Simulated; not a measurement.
Entries from a set of simulations; values are calculated unless marked as measured.

A hypothetical structure for CoBiS3. Symmetry: Pm-3m, No. 221, cubic system. Conventional cell: a = 4.520 Å, b = 4.520 Å, c = 4.520 Å, α = 90.00°, β = 90.00°, γ = 90.00°. Bi has 12 S at 3.20 Å nearest. Nearest to Co lie 6 S at 2.26 Å. Nearest to S lie 2 Co at 2.26 Å and 4 Bi at 3.20 Å. Farther neighbours and most contacts between anions are not listed. That group holds within 0.01 Å; judged at 0.001 Å it is R-3m (No. 166). The calculation used DFT, PBE, plane-wave PAW, default files, scalar-relativistic, ferromagnetic start, cell and ions relaxed at zero pressure (and 1 further level or step), with cutoff 420 eV, 6×6×6 k-mesh, Fermi-Dirac occupations, smearing width 0.05 eV, collinear spin, starting moments 0 2 0 0 0 μB in one of its runs. The space group, relaxed is Pm-3m and the conventional cell is a = 4.520, b = 4.520, c = 4.520 Å; α = 90.0°, β = 90.0°, γ = 90.0°. The volume per atom is 18.46 Å³ (guess 20.27). The total moment is 0.71 μB in the cell of 5 atoms. It took 2 runs, 56 s in all on 4 threads of Arm Neoverse V1, shared host (the runs of this entry). CoBiS3 relaxes to Pm-3m with a = 4.520, b = 4.520 and c = 4.520 Å. The guessed volume was 10 % too large. The run is spin-polarised, with a total moment of 0.71 μB a cell (absolute 0.89). Bands cross the Fermi level, so it is a metal or semimetal at this level. Spin-orbit coupling is left out, which can matter for elements this heavy.

[Hosts, paths, dates, database ids (printed as entryN), source tags and the programs' standing remarks are cut or masked in the printed files.]
